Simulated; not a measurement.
# Band gap of WS2/WSe2 (heterobilayer) from density functionals to GW, part 2 of 2

Aim: the gap of WS2/WSe2 (heterobilayer) at several levels of theory on one structure, with the time that each takes.

Density functionals, hybrids and G0W0, plane waves, PAW. Known limits of the many-body steps: not at the basis limit; coarse mesh for a sheet; no spin-orbit coupling.

So far. Step 3 (PBE+SOC on the 9×9×1 mesh): The gap stands −0.23 eV against PBE, and the valence top moves to (0.333, 0.333, 0.000). Step 4 (HSE06 on the 9×9×1 mesh): The gap stands +0.42 eV against PBE, and the valence top moves to (0.333, 0.333, 0.000).

In doubt: masses and optical values from hybrid runs of this build are listed as unsure (step 6), which bears on the screening that GW takes from such a start.

### Step 5. G0W0@PBE, 9×9×1 mesh, 734 empty bands, screening to 90 eV

G0W0 replaces the xc potential by the self-energy, built once from these orbitals. Only a window of levels is corrected, while the sums run over the empty bands that the input names.

This step: G0W0 on PBE, plane waves, PAW.

File input.yaml:

```yaml
crystal:
  lattice:
    - [3.2190022178, 0.0, 0.0]
    - [-1.6095011089, 2.7877376955, 0.0]
    - [0.0, 0.0, 42.2]
  atoms:
    - { symbol: W, position: [0.3333333333, 0.6666666667, 0.4245745955] }
    - { symbol: S, position: [0.6666666667, 0.3333333333, 0.4613509029] }
    - { symbol: S, position: [0.6666666667, 0.3333333333, 0.3877223768] }
    - { symbol: W, position: [0.6666666667, 0.3333333333, 0.5717748791] }
    - { symbol: Se, position: [0.0, 0.0, 0.6122776232] }
    - { symbol: Se, position: [0.0, 0.0, 0.5313146296] }
  periodic: [true, true, false]
kpoints:
  mp_grid: { grid: [9, 9, 1] }
hamiltonian:
  xc: pbe
  pseudopotentials: { kind: paw, paw: { folder: "./paw" } }
scf:
  occupations: { method: fixed }
  convergence: { dr2_threshold: 1.0e-10 }
gw:
  n_empty_bands: 734
  ecut_chi: 90.0
  qp_bands: [v2, c2]
  qp_kpoints: band_edges
  screening: { model: contour_deformation }
```

Started as:

```
$ dft run input.yaml --threads 3 --pin off --max-ram 92160MiB --backend cuda --events-out ev --progress --plain --runs-dir out --devices 1 --max-vram 13GiB
```

Numbers of over 12 decimals in the logs are rounded to 6 here.

Log:

```text
GPUs: using 1 of 1 available (devices: 1).
[...]
GPU FFT provider: cuFFT
GPU libraries: cuBLAS 13.8.2, cuFFT 12.4.0, cuSOLVER 12.3.4
Crystal: 6 atoms, lattice volume = 378.692 Å³
Basis set: ecut = 420 eV, 7521 PW (Γ)
Bands: 44, of which v1, the nominal top of the filled ones, is band 36 counted from 1 (35 counted from 0)
Symmetry: 6 space group operations
[...]
k-points: 12 of 81 (time reversal used)
[...]
1    38     -2.9628   -13.7761    -4.0308   -18.3001  0.7423    -2.4638    -2.4696  root
[...]
11    35     -5.6915   -18.8504     0.3884   -18.2847  0.7427    -5.8692    -5.8687  root
    11    36     -5.0783   -18.3621     0.4629   -17.6792  0.7454    -5.2990    -5.2983  root
    11    37     -4.0345   -15.7691    -3.4763   -19.6910  0.7422    -3.5852    -3.5889  root
    11    38     -3.1124   -15.7440    -3.7927   -19.9567  0.7396    -2.6888    -2.6924  root
[key lines of the parts left out:]
SCF converged after 16 iterations
Free energy (F): -33518.143309 eV
Fermi energy:    -5.061708 eV
```

The job ended after 3.1 min (1 × NVIDIA H100 80GB HBM3 (shared by 6 runs) with 3 threads of AMD EPYC 7R13 (Zen 3), shared host; peak memory 3.7 GiB; 4.8 min of CPU time).

This step gave:

| Quantity | Value |
| --- | --- |
| bands summed | 770 |
| plane waves in the screening matrix | 791 |
| G0W0 gap on the mesh | 1.669 eV |
| k of the valence top | 0, 0, 0 |
| k of the conduction bottom | 0.3333, 0.3333, 0 |
| starting gap on the mesh | 1.027 eV |
| least direct G0W0 gap on the computed points | 1.709 eV |

The gap on the mesh goes from 1.03 eV to 1.67 eV, a correction of +0.64 eV. Between the two edge states, bare exchange in place of the xc potential would open the gap by 4.70 eV, and correlation takes back 4.06 eV.

### Step 6. G0W0@HSE06, 9×9×1 mesh, 341 empty bands, screening to 54 eV

The same correction from a different start measures what one shot leaves open. Bands and cutoff are not those of the step before, so part of the change comes from them.

This step: G0W0 on HSE06, plane waves, PAW.

Changes to input.yaml since step 5:

```diff
@@ -16,3 +16,3 @@
 hamiltonian:
-  xc: pbe
+  xc: hse06
   pseudopotentials: { kind: paw, paw: { folder: "./paw" } }
@@ -20,6 +20,5 @@
   occupations: { method: fixed }
-  convergence: { dr2_threshold: 1.0e-10 }
 gw:
-  n_empty_bands: 734
-  ecut_chi: 90.0
+  n_empty_bands: 341
+  ecut_chi: 54
   qp_bands: [v2, c2]
```

Log:

```text
GPUs: using 1 of 1 available (devices: 1).
[...]
GPU FFT provider: cuFFT
GPU libraries: cuBLAS 13.8.2, cuFFT 12.4.0, cuSOLVER 12.3.4
Crystal: 6 atoms, lattice volume = 378.692 Å³
Basis set: ecut = 420 eV, 7521 PW (Γ)
Bands: 44, of which v1, the nominal top of the filled ones, is band 36 counted from 1 (35 counted from 0)
Symmetry: 6 space group operations
[...]
k-points: 12 of 81 (time reversal used)
[...]
1    37     -2.7958   -13.1785    -3.4647   -17.1715  0.7693    -2.2621    -2.2674  root
     1    38     -2.6828   -13.5094    -3.7341   -17.8022  0.7758    -2.1186    -2.1241  root
[...]
11    35     -6.1061   -18.7053     0.5715   -18.3784  0.7749    -5.8622    -5.8616  root
    11    36     -5.4520   -18.2369     0.6554   -17.8037  0.7760    -5.2304    -5.2298  root
    11    37     -4.0011   -15.6300    -3.0771   -19.3325  0.7747    -3.3700    -3.3756  root
    11    38     -2.9629   -15.5643    -3.3871   -19.5129  0.7716    -2.3965    -2.4013  root
[key lines of the parts left out:]
Free energy (F): -33524.024098 eV
Fermi energy:    -5.451969 eV
```

The job ended after 2.3 min (1 × NVIDIA H100 80GB HBM3 (shared by 6 runs) with 3 threads; peak memory 3.2 GiB).

Numbers from this step:

```
bands summed                                 : 377
plane waves in the screening matrix          : 297
G0W0 gap on the mesh                         : 1.806 eV
k of the valence top                         : 0, 0, 0
k of the conduction bottom                   : 0.3333, 0.3333, 0
starting gap on the mesh                     : 1.451 eV
least direct G0W0 gap on the computed points : 1.854 eV
```

Against the run with 9×9×1 mesh, 734 empty bands, screening to 90 eV on PBE, the gap moves by +0.14 eV, while the start moved by +0.42 eV.

### Step 7. The ladder

Times are wall times on 1 × NVIDIA H100 80GB HBM3 (shared by 6 runs) with 3 threads of AMD EPYC 7R13 (Zen 3), shared host. The host was busy with other work, so they are no guide to cost. G0W0 rows are gaps on the mesh, lowered by the amount that the mesh misses the start's edges, a rough step that assumes the same correction there, and left as they are where G0W0 moved an edge. Each GW time includes its own self-consistent start, and the row with a band path holds that path's cost.

```csv
level,mesh,"empty bands, cutoff",gap (eV),least direct gap (eV),time
PBE,9×9×1,-,1.03,1.04,21 s
PBE+SOC,9×9×1,-,0.80,0.80,24 s
HSE06,9×9×1,-,1.45,1.45,52 s
G0W0@PBE,9×9×1,"734, 90 eV",1.67,-,3.1 min
G0W0@HSE06,9×9×1,"341, 54 eV",1.81,-,2.3 min
```

### Step 8. What came out

| Property | Result |
| --- | --- |
| PBE | 1.03 eV |
| PBE+SOC | 0.80 eV |
| HSE06 | 1.45 eV |
| G0W0@PBE | 1.67 eV (770 bands) |
| G0W0@HSE06 | 1.81 eV (377 bands) |
| how G0W0 is read | gap on the mesh, lowered by the amount that the mesh misses the start's edges, a rough step that assumes the same correction there |
| known limits | not at the basis limit; coarse mesh for a sheet; no spin-orbit coupling |

In words: The lowest rung within 0.25 eV of G0W0@PBE is HSE06 (1.45 eV). Of the functionals, HSE06 lies nearest G0W0@PBE (−0.22 eV), at 0.28 times its time. The G0W0 values span 0.14 eV over their starting points, which themselves span 0.42 eV; the highest and lowest are at different counts of bands, so the spread is not like for like. Spin-orbit coupling changes the PBE gap by −0.23 eV; only rows marked SOC hold it. The G0W0 rows differ in bands and cutoff, so their differences hold a basis part of either sign. Bands and cutoff are finite, so the gap is not at the basis limit. The miss can reach some tenths of an eV and take either sign; the mesh is an error of its own. The mesh in the plane is coarse for a sheet; gap and any exciton binding can still move on denser ones.

[Paths, hosts, dates, memory and timing lines, banners, echoed tables and standing remarks are left out of the program output.]

[Logs are printed without paths, hosts, clocks, repeated set-up lines and the standing remarks that a program may print on its own settings, such as how far it seeks lower states.]

[Runs of the session that timed out or met a known fault of the program may be left out.]

[Cells called generated may have been cut or substituted from an entry of the Crystallography Open Database or the Materials Project.]

[Hosts, paths, dates, database ids (printed as entryN), source tags and the programs' standing remarks are cut or masked in the printed files.]
